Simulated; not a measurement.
## 4-layer 1T-CdCl2 (AA) in a perpendicular field

What dipole does a perpendicular field induce in the 4-layer 1T-CdCl2 (AA), and does the gap follow? A positive field points along +c.

Calculated with an electronic-structure code; plane-wave DFT, PBE-D3(BJ), built-in PAW.

### Step 1. Starting point

The cell holds 12 atoms: 8 Cl and 4 Cd. Its edges and angles: a = 3.910 Å, b = 3.910 Å, c = 63.955 Å, α = 90.0°, β = 90.0°, γ = 120.0°. Regions: layer 1: 1T-CdCl2, 3 atoms (2 Cl and 1 Cd); layer 2: 1T-CdCl2, 3 atoms (2 Cl and 1 Cd); layer 3: 1T-CdCl2, 3 atoms (2 Cl and 1 Cd); layer 4: 1T-CdCl2, 3 atoms (2 Cl and 1 Cd). Vacuum lies along c.

### Step 2. Relaxing the slab

The starting cell is a guess, so the in-plane lattice and the atoms are relaxed first, with the slab cut off from its images along the normal.

input.yaml reads:

```yaml
crystal:
  lattice:
    - [3.91, 0.0, 0.0]
    - [-1.955, 3.3861593288, 0.0]
    - [0.0, 0.0, 63.9554175311]
  atoms:
    - { symbol: Cl, position: [0.6666666667, 0.3333333333, 0.3713524345] }
    - { symbol: Cd, position: [0.0, 0.0, 0.3853376015] }
    - { symbol: Cl, position: [0.3333333333, 0.6666666667, 0.3993227684] }
    - { symbol: Cl, position: [0.6666666667, 0.3333333333, 0.4477940336] }
    - { symbol: Cd, position: [0.0, 0.0, 0.4617792005] }
    - { symbol: Cl, position: [0.3333333333, 0.6666666667, 0.4757643674] }
    - { symbol: Cl, position: [0.6666666667, 0.3333333333, 0.5242356326] }
    - { symbol: Cd, position: [0.0, 0.0, 0.5382207995] }
    - { symbol: Cl, position: [0.3333333333, 0.6666666667, 0.5522059664] }
    - { symbol: Cl, position: [0.6666666667, 0.3333333333, 0.6006772316] }
    - { symbol: Cd, position: [0.0, 0.0, 0.6146623985] }
    - { symbol: Cl, position: [0.3333333333, 0.6666666667, 0.6286475655] }
  periodic: [true, true, false]
kpoints:
  mp_grid: { grid: [12, 12, 1] }
hamiltonian:
  xc: pbe
  dispersion: d3bj
scf:
  occupations: { method: fermi_dirac, width: 0.05 }
  convergence: { dr2_threshold: 1.0e-09 }
relax:
  f_tol: 0.004
  max_steps: 90
  cell: {}
output:
  write_potential: true
  write_density: true
  volumetric_format: npy
```

Run with:

```sh
dft run input.yaml --threads 4 --pin off --max-ram 8192MiB --backend cpu --events-out ev --progress --plain --runs-dir out
```

Numbers of over 12 decimals in the logs are rounded to 6 here.

The program printed:

```text
Warning: relax.cell: scf.convergence.dr2_threshold = 1e-9 eV is looser than the 1.71455730805e-10 eV advised for a relaxation that steers and ends on the stress (1e-10 eV for each atom of the cell: 12, times the square of relax.cell.stress_2d_tol = 0.05 N/m over 26.5 Å (the atoms' height at the walk's start and 5 Å past either face), 1.890e-2 GPa, over a crystal's default 0.05). What an SCF threshold leaves in a stress goes as its square root, and in the free energy as the threshold itself, and one threshold admits the most on a small cell: [figures from the program's tests cut] Set scf.convergence.dr2_threshold to 1.71455730805e-10 eV or tighter. [rest of the remark cut]
Engine: dft, x86_64-unknown-linux-gnu
Pseudopotentials: kind: paw
Pseudopotential: Cl, paw, valence charge 7, recommended cutoff 420 eV (normal), Cl.paw
Pseudopotential: Cd, paw, valence charge 20, recommended cutoff 420 eV (normal), Cd.paw
Functional definition: PBE
  parameter kappa = 0.804
  parameter beta = 0.066725
  exchange = pbe_x(kappa = kappa, mu = beta*pi^2/3)
  correlation = pbe_c(beta = beta)
Crystal: 12 atoms, lattice volume = 846.762 Å³
Basis set: ecut = 420 eV, 16773 PW (Γ), exchange–correlation on 54×54×864 points (8 copies of the dense FFT grid, shifted against one another)
Bands: 82, of which v1, the nominal top of the filled ones, is band 68 counted from 1 (67 counted from 0)
Symmetry: 12 space group operations
Space group: P-3m1 (ITA 164), of the structure as read, at distance tolerance 9.5e-5 Å
k-points: 19 of 144
Non-local potential: Cl, projectors of the file, l = 0: 2, l = 1: 2, l = 2: 2
Non-local potential: Cd, projectors of the file, l = 0: 3, l = 1: 2, l = 2: 2, l = 3: 1
PAW form: soft (Blöchl's): semilocal exchange-correlation on the pseudo side does not see the compensation charge
PAW one-centre angular grid: Cl, 110 points (default); XC on 64 Gauss nodes
PAW one-centre angular grid: Cd, 590 points (default); XC on 64 Gauss nodes
Initial density: superposition of atomic densities (neutral atoms: chi_scale 0, normalization atom), corrected by the library's trained network
Initial wavefunctions: pseudopotential atomic-orbital guess
Functional: x = pbe(κ = 0.804, μ = 0.219515), c = pbe(β = 0.066725)
SCF iter   1: F=—  HF=-41662.063028 eV  |F-HF|=—  |Δ(HF+E_count)|=         —  Δρ=9.21e-4  dr2=9.40e-3  ethr=1.77e-3  ⟨swp⟩=14.3  Hψ=10194  notcnv=0  defer=36
preconditioner: auto → Resta (q_TF=auto, 2.012 Å⁻¹)  ε∞=2.0  [insulator: Δε(μ)=3.475 eV  Ē_g=12.963 eV  σ=0.050 eV  W_gap=1.00  n_scr=130 (ndim 8)  ℏωp=13.0 eV  f_vac=0.696  D(μ)=0.00/eV (n_scr^D=0)  ε∞_Penn≈2.0  vacuum switching on, ρ_ref=1.2e-2 e/Å³]
SCF iter   2: F=—  HF=-41662.064307 eV  |F-HF|=—  |Δ(HF+E_count)|=   1.28e-3  Δρ=3.88e-4  dr2=1.18e-3  ethr=6.91e-6  ⟨swp⟩=4.1  Hψ=4901  notcnv=0  defer=173
SCF iter   3: F=—  HF=-41662.064316 eV  |F-HF|=—  |Δ(HF+E_count)|=   8.98e-6  Δρ=1.58e-4  dr2=1.99e-4  ethr=8.69e-7  ⟨swp⟩=3.5  Hψ=3195  notcnv=0  defer=173
SCF iter   4: F=—  HF=-41662.064511 eV  |F-HF|=—  |Δ(HF+E_count)|=   1.95e-4  Δρ=4.46e-5  dr2=2.64e-5  ethr=1.46e-7  ⟨swp⟩=3.0  Hψ=2616  notcnv=0  defer=173
SCF iter   5: F=—  HF=-41662.064459 eV  |F-HF|=—  |Δ(HF+E_count)|=   5.20e-5  Δρ=1.35e-5  dr2=2.01e-6  ethr=1.94e-8  ⟨swp⟩=3.2  Hψ=3167  notcnv=0  defer=173
SCF iter   6: F=—  HF=-41662.064925 eV  |F-HF|=—  |Δ(HF+E_count)|=   4.66e-4  Δρ=4.04e-6  dr2=1.21e-7  ethr=1.48e-9  ⟨swp⟩=3.1  Hψ=2992  notcnv=0  defer=173
SCF iter   7: F=—  HF=-41662.064925 eV  |F-HF|=—  |Δ(HF+E_count)|=   4.19e-7  Δρ=6.08e-7  dr2=3.44e-9  ethr=8.89e-11  ⟨swp⟩=2.9  Hψ=2925  notcnv=0  defer=173
SCF iter   8: F=-41662.064925 eV  HF=-41662.064925 eV  |F-HF|=8.00e-10  |Δ(HF+E_count)|=   7.90e-9  Δρ=1.98e-7  dr2=3.16e-10  ethr=1.00e-12  ⟨swp⟩=11.6  Hψ=12780  notcnv=0
SCF 1 converged in 8 iterations: F = -41662.064925 eV  dr2 = 3.16e-10
  greatest PAW one-centre occupation: 1.000 electrons in one spin orbital (limit 2), on the Cd atom at site 7 (counted from 0), in its partial waves of l = 0
relax step   1: F+E_penalty+E_count = -41662.06492544 eV  Δ(F+E_penalty+E_count) = +0.000e0 eV  max|allowed force component| = 3.931e0 eV/Å  Δτ_max = 0.0000 Å  P = +53.346 N/m  Ω = 846.762 Å³  fix = [c, alpha, beta]  reactions: c +0.000 N/m  (8 SCF iters, accepted)
Crystal: 12 atoms, lattice volume = 879.726 Å³
Basis set: ecut = 420 eV, 17313 PW (Γ), exchange–correlation on 54×54×864 points (8 copies of the dense FFT grid, shifted against one another)
Initial density: handed on by an earlier stage of this run
Initial wavefunctions: those handed on with the density
iter 1 solved again at ethr=1.38e-4 eV; its pass at ethr=3.10e-3 eV (dr2=1.88e-1 eV) is discarded
SCF iter   1: F=—  HF=-41667.497227 eV  |F-HF|=—  |Δ(HF+E_count)|=         —  Δρ=4.67e-3  dr2=1.89e-1  ethr=1.38e-4  ⟨swp⟩=6.2  Hψ=9340  notcnv=0  defer=9
preconditioner: auto → Resta (q_TF=auto, 1.999 Å⁻¹)  ε∞=2.0  [insulator: Δε(μ)=3.308 eV  Ē_g=12.577 eV  σ=0.050 eV  W_gap=1.00  n_scr=142 (ndim 8)  ℏωp=12.8 eV  f_vac=0.691  D(μ)=0.00/eV (n_scr^D=0)  ε∞_Penn≈2.0  vacuum switching on, ρ_ref=1.1e-2 e/Å³]
SCF iter   2: F=—  HF=-41667.447251 eV  |F-HF|=—  |Δ(HF+E_count)|=   5.00e-2  Δρ=2.26e-3  dr2=2.40e-2  ethr=1.38e-4  ⟨swp⟩=3.4  Hψ=2478  notcnv=0  defer=22
SCF iter   3: F=—  HF=-41667.444887 eV  |F-HF|=—  |Δ(HF+E_count)|=   2.36e-3  Δρ=5.29e-4  dr2=1.12e-3  ethr=1.76e-5  ⟨swp⟩=2.3  Hψ=2711  notcnv=0  defer=30
SCF iter   4: F=—  HF=-41667.445211 eV  |F-HF|=—  |Δ(HF+E_count)|=   3.24e-4  Δρ=1.56e-4  dr2=2.36e-4  ethr=8.22e-7  ⟨swp⟩=3.1  Hψ=3128  notcnv=0  defer=35
SCF iter   5: F=—  HF=-41667.445150 eV  |F-HF|=—  |Δ(HF+E_count)|=   6.13e-5  Δρ=3.88e-5  dr2=1.17e-5  ethr=1.74e-7  ⟨swp⟩=2.9  Hψ=2890  notcnv=0  defer=35
SCF iter   6: F=—  HF=-41667.445620 eV  |F-HF|=—  |Δ(HF+E_count)|=   4.70e-4  Δρ=1.65e-5  dr2=2.89e-6  ethr=8.57e-9  ⟨swp⟩=3.0  Hψ=3375  notcnv=0  defer=35
SCF iter   7: F=—  HF=-41667.445620 eV  |F-HF|=—  |Δ(HF+E_count)|=   3.60e-7  Δρ=5.03e-6  dr2=3.17e-7  ethr=2.12e-9  ⟨swp⟩=2.7  Hψ=2625  notcnv=0  defer=35
SCF iter   8: F=—  HF=-41667.445620 eV  |F-HF|=—  |Δ(HF+E_count)|=   3.53e-8  Δρ=9.49e-7  dr2=7.31e-9  ethr=2.33e-10  ⟨swp⟩=2.9  Hψ=2767  notcnv=0  defer=35
SCF iter   9: F=—  HF=-41667.445620 eV  |F-HF|=—  |Δ(HF+E_count)|=   9.07e-9  Δρ=3.71e-7  dr2=1.36e-9  ethr=1.00e-12  ⟨swp⟩=11.5  Hψ=12240  notcnv=0
SCF iter  10: F=-41667.445620 eV  HF=-41667.445620 eV  |F-HF|=3.42e-10  |Δ(HF+E_count)|=  3.06e-10  Δρ=1.32e-7  dr2=1.97e-10  ethr=1.00e-12  ⟨swp⟩=8.8  Hψ=9125  notcnv=0
SCF 2 converged in 10 iterations: F = -41667.445620 eV  dr2 = 1.97e-10
[...]
relax step  10: F+E_penalty+E_count = -41669.56687433 eV  Δ(F+E_penalty+E_count) = -1.786e-2 eV  max|allowed force component| = 8.636e-2 eV/Å  Δτ_max = 0.1935 Å  P = +0.139 N/m  Ω = 831.426 Å³  energy of the carried Pulay correction = +1.084e-3 eV  fix = [c, alpha, beta]  reactions: c +0.000 N/m  (10 SCF iters, accepted)
relax step  11: F+E_penalty+E_count = -41669.58374719 eV  Δ(F+E_penalty+E_count) = -1.687e-2 eV  max|allowed force component| = 6.068e-2 eV/Å  Δτ_max = 0.1937 Å  P = +0.232 N/m  Ω = 819.391 Å³  energy of the carried Pulay correction = +1.948e-3 eV  fix = [c, alpha, beta]  reactions: c +0.000 N/m  (10 SCF iters, accepted)
relax step  12: F+E_penalty+E_count = -41669.58590739 eV  Δ(F+E_penalty+E_count) = -2.160e-3 eV  max|allowed force component| = 6.331e-2 eV/Å  Δτ_max = 0.1078 Å  P = +0.003 N/m  Ω = 824.847 Å³  energy of the carried Pulay correction = +1.555e-3 eV  fix = [c, alpha, beta]  reactions: c +0.000 N/m  (9 SCF iters, accepted)
relax step  13: F+E_penalty+E_count = -41669.58787906 eV  Δ(F+E_penalty+E_count) = -1.972e-3 eV  max|allowed force component| = 9.222e-3 eV/Å  Δτ_max = 0.0305 Å  P = +0.035 N/m  Ω = 822.088 Å³  energy of the carried Pulay correction = +1.753e-3 eV  fix = [c, alpha, beta]  reactions: c +0.000 N/m  (8 SCF iters, accepted)
relax step  14: F+E_penalty+E_count = -41669.58791496 eV  Δ(F+E_penalty+E_count) = -3.590e-5 eV  max|allowed force component| = 1.976e-3 eV/Å  Δτ_max = 0.0059 Å  P = -0.027 N/m  Ω = 822.307 Å³  energy of the carried Pulay correction = +1.737e-3 eV  fix = [c, alpha, beta]  reactions: c -0.000 N/m  (7 SCF iters, accepted)
Initial wavefunctions: pseudopotential atomic-orbital guess (no wavefunctions were taken with the density)
iter 1 solved again at ethr=1.24e-6 eV; its pass at ethr=3.10e-3 eV (dr2=1.69e-3 eV) is discarded
SCF iter   1: F=—  HF=-41669.586001 eV  |F-HF|=—  |Δ(HF+E_count)|=         —  Δρ=3.42e-5  dr2=1.62e-6  ethr=1.24e-6  ⟨swp⟩=7.0  Hψ=15974  notcnv=0  defer=7
eigensolver tolerance schedule: the retry pair's looser diagonalisation over-reported the residual by 1044.06 of it (diagonalisation noise at 0.72 of the residual, at the tolerance the schedule requests for it); recorded, not acted on — ethr = c·dr2/N_el stays at c = 1.0e-1
preconditioner: auto → Resta (q_TF=auto, 2.021 Å⁻¹)  ε∞=2.1  [insulator: Δε(μ)=3.638 eV  Ē_g=12.329 eV  σ=0.050 eV  W_gap=1.00  n_scr=130 (ndim 8)  ℏωp=13.2 eV  f_vac=0.638  D(μ)=0.00/eV (n_scr^D=0)  ε∞_Penn≈2.1  vacuum switching on, ρ_ref=1.1e-2 e/Å³]
SCF iter   2: F=—  HF=-41669.586411 eV  |F-HF|=—  |Δ(HF+E_count)|=   4.10e-4  Δρ=1.56e-5  dr2=4.19e-7  ethr=1.19e-9  ⟨swp⟩=4.1  Hψ=4447  notcnv=0  defer=4
SCF iter   3: F=—  HF=-41669.586411 eV  |F-HF|=—  |Δ(HF+E_count)|=   3.51e-7  Δρ=4.64e-6  dr2=3.03e-8  ethr=3.08e-10  ⟨swp⟩=2.3  Hψ=2331  notcnv=0  defer=4
SCF iter   4: F=-41669.586411 eV  HF=-41669.586411 eV  |F-HF|=3.20e-9  |Δ(HF+E_count)|=   2.99e-8  Δρ=4.13e-7  dr2=4.64e-10  ethr=1.00e-12  ⟨swp⟩=33.5  Hψ=16272  notcnv=0
SCF 15 converged in 4 iterations: F = -41669.586411 eV  dr2 = 4.64e-10
relax step  15: F+E_penalty+E_count = -41669.58641124 eV  Δ(F+E_penalty+E_count) = +1.504e-3 eV  max|allowed force component| = 1.913e-3 eV/Å  Δτ_max = 0.0000 Å  P = -0.036 N/m  Ω = 822.307 Å³  fix = [c, alpha, beta]  reactions: c -0.000 N/m  stress off target by 3.64e-2 N/m on what of the cell is left free  SCF on the basis re-selected at this cell (its energy is not comparable with the rows above)  (4 SCF iters)
basis re-selected at this cell: Δ(F+E_penalty+E_count) = +1.504e-3 eV, ΔP = -0.010 N/m vs the last step (what re-selecting the basis moved, of the pressure what is left beyond the Pulay correction that the steps carried, after the strain that the cell walked since its last selection, with what the two solves' SCF thresholds leave and, on support functions, any second-order correction that the steps lacked; it is no m [...]
WARN: The output density's exchange-correlation potential varies sharply where the density is thin. Do not read a vacuum level from v_tot or v_xc, or from such a field of the output density. On a cell that repeats whose density bears no net charge and no dipole along the vacuum's axis use v_es (v_loc + v_h of the components); under efield.dipole_correction with no amplitude use v_es + v_field, which holds any externa [...]
SCF converged after 4 iterations
Free energy (F): -41669.586411 eV
Harris-Foulkes:  -41669.586411 eV  (|F-HF|=3.20e-9)
Internal energy: -41669.586411 eV  (E = F + TS)
E sigma→0 (E₀):  -41669.586411 eV
Fermi energy:    -6.038608 eV
--- Per-component energies (eV) ---
  E_band       = -3870.965277
  E_kinetic    = 3305.726529
  E_local      = -1105081.622595  (includes V_loc(G=0)·N_el)
  E_nonlocal   = 370.040255
  E_hartree    = 550769.609109
  E_xc         = -1559.915824
  E_vxc        = -1857.280519  (∫ρ·V_xc dr)
  E_paw        = -21614.634033  (= ΣΔE_a)
  E_vpaw       = -2147.050206  (= ΣTr[D̂ρ^β])
  E_aug_tail   = 0.000774  (compensation charges beyond the density's cutoff)
  E_ewald      = 532143.863039
  E_disp       = -2.653666  (pairwise vdW)
  E_smearing   = -0.000000  (= −TS)
  E_closure    = -0.000000  (closes the sum)
  Σ components = -41669.586411   (vs F -41669.586411, Δ=0.00e0)
--- Forces (eV/Å), atoms counted from 1 ---
  atom   1  Cl    -0.00000000    -0.00000000     0.00117879
  atom   2  Cd    -0.00000000     0.00000000    -0.00034029
  atom   3  Cl     0.00000000     0.00000000    -0.00111982
  atom   4  Cl    -0.00000000    -0.00000000     0.00191341
  atom   5  Cd    -0.00000000    -0.00000000     0.00065792
  atom   6  Cl    -0.00000000     0.00000000    -0.00104698
  atom   7  Cl     0.00000000    -0.00000000     0.00104698
  atom   8  Cd     0.00000000     0.00000000    -0.00065792
  atom   9  Cl    -0.00000000     0.00000000    -0.00191341
  atom  10  Cl     0.00000000    -0.00000000     0.00111982
  atom  11  Cd     0.00000000    -0.00000000     0.00034029
  atom  12  Cl     0.00000000     0.00000000    -0.00117879
  max |Σ_I F_I| component: 9.25e-18 eV/Å
--- 2D stress c σ (N/m, compression-positive) ---
       -0.036398      -0.000000      -0.000000
       -0.000000      -0.036398       0.000000
       -0.000000       0.000000      -0.000000
  P = ½ c Tr σ = -0.0364 N/m
--- Band table (eV; the first three rows and the last of 19) ---
  k-point 0: bands = [... 64 lower, -7.9990, -7.9990, -7.9798, -7.9798, -4.3422, -4.1117, -3.7931, -3.4973, ... 10 higher]
  k-point 1: bands = [... 64 lower, -8.0914, -8.0472, -8.0059, -7.9837, -4.1079, -3.9135, -3.6431, -3.3938, ... 10 higher]
  k-point 2: bands = [... 64 lower, -8.0691, -8.0546, -8.0194, -7.9902, -3.5816, -3.4720, -3.3187, -3.1786, ... 10 higher]
  k-point 18: bands = [... 64 lower, -8.1903, -8.1903, -8.0509, -8.0509, -2.8071, -2.7122, -2.5977, -2.5068, ... 10 higher]
  ° read free of the cell's end (the report's vacuum.weakly_bound_levels)
--- Relaxed structure (14 steps of the walk, 14 accepted, 1 SCFs on fresh bases) ---
  F+E_penalty+E_count = -41669.58641124 eV   max|allowed force component| = 1.913e-3 eV/Å   (the final SCF, on the basis selected at the relaxed cell)
  cell:  # Å, volume = 822.3066 Å³
    - [3.853123, 0.0, 0]
    - [-1.926562, 3.336903, 0]
    - [0, 0, 63.9554175311]
  atoms:
    - { symbol: Cl, position: [0.666667, 0.333333, 0.339904] }
    - { symbol: Cd, position: [-4.7628916977738416e-17, 0, 0.362624] }
    - { symbol: Cl, position: [0.333333, 0.666667, 0.385213] }
    - { symbol: Cl, position: [0.666667, 0.333333, 0.431635] }
    - { symbol: Cd, position: [-1.5844624337294632e-17, 0, 0.454223] }
    - { symbol: Cl, position: [0.333333, 0.666667, 0.476810] }
    - { symbol: Cl, position: [0.666667, 0.333333, 0.523190] }
    - { symbol: Cd, position: [1.5844624337294632e-17, 0, 0.545777] }
    - { symbol: Cl, position: [0.333333, 0.666667, 0.568365] }
    - { symbol: Cl, position: [0.666667, 0.333333, 0.614787] }
    - { symbol: Cd, position: [4.7628916977738404e-17, 0, 0.637376] }
    - { symbol: Cl, position: [0.333333, 0.666667, 0.660096] }
```

Run time: 12 min. Hardware: 4 threads of Intel Xeon at 2.50GHz (Skylake/Cascade Lake), shared host; peak memory 2.3 GiB.

Relaxation path:

```tsv
step	energy less that of the first step (eV)	largest force component (eV/Å)	volume (Å³)
1	0.0000	3.9315	846.76
2	-5.3807	1.8346	879.73
3	-6.8347	0.7219	876.88
4	-7.0717	0.2611	875.58
5	-7.2001	0.1799	869.76
6	-7.2983	0.0844	859.95
7	-7.3805	0.0649	850.04
8	-7.4416	0.0448	840.29
9	-7.4841	0.0770	830.92
10	-7.5019	0.0864	831.43
11	-7.5188	0.0607	819.39
12	-7.5210	0.0633	824.85
13	-7.5230	0.0092	822.09
14	-7.5230	0.0020	822.31
15*	-7.5215	0.0019	822.31
```

Relaxation steps marked * repeat the geometry before them on a plane-wave basis chosen anew for their cell, so energy and pressure can jump there.

The run keeps the 12 symmetry operations that it works with, so distortions that break them were not tested.

```tsv
cell as run	before	after	change
a (Å)	3.910	3.853	-1.5 %
b (Å)	3.910	3.853	-1.5 %
```

The atoms that moved most (Å, along periodic axes as changes of fractional coordinates times the final cell, across vacuum about the mean position):

```tsv
atom	dx	dy	dz	length
Cl1	0.000	0.000	-2.011	2.011
Cl12	0.000	0.000	2.011	2.011
Cd2	0.000	0.000	-1.453	1.453
Cd11	0.000	0.000	1.453	1.453
Cl4	0.000	0.000	-1.033	1.033
Cl9	0.000	0.000	1.033	1.033
Cl3	0.000	0.000	-0.902	0.902
Cl10	0.000	0.000	0.902	0.902
```

This step gave:

```yaml
gap_on_the_k_mesh: 3.638 eV
```

The lattice constant a goes from 3.910 to 3.853 Å.

[end of part 1 of 3]

[Logs are printed without paths, hosts, clocks, repeated set-up lines and the standing remarks that a program may print on its own settings, such as how far it seeks lower states.]

[Hosts, paths, dates, database ids (printed as entryN), source tags and the programs' standing remarks are cut or masked in the printed files.]

[Maps of the electrostatic potential energy from the program leave out the sawtooth potential of an applied field or a dipole correction, so their vacuum need not be flat; planar profiles and work functions include it.]
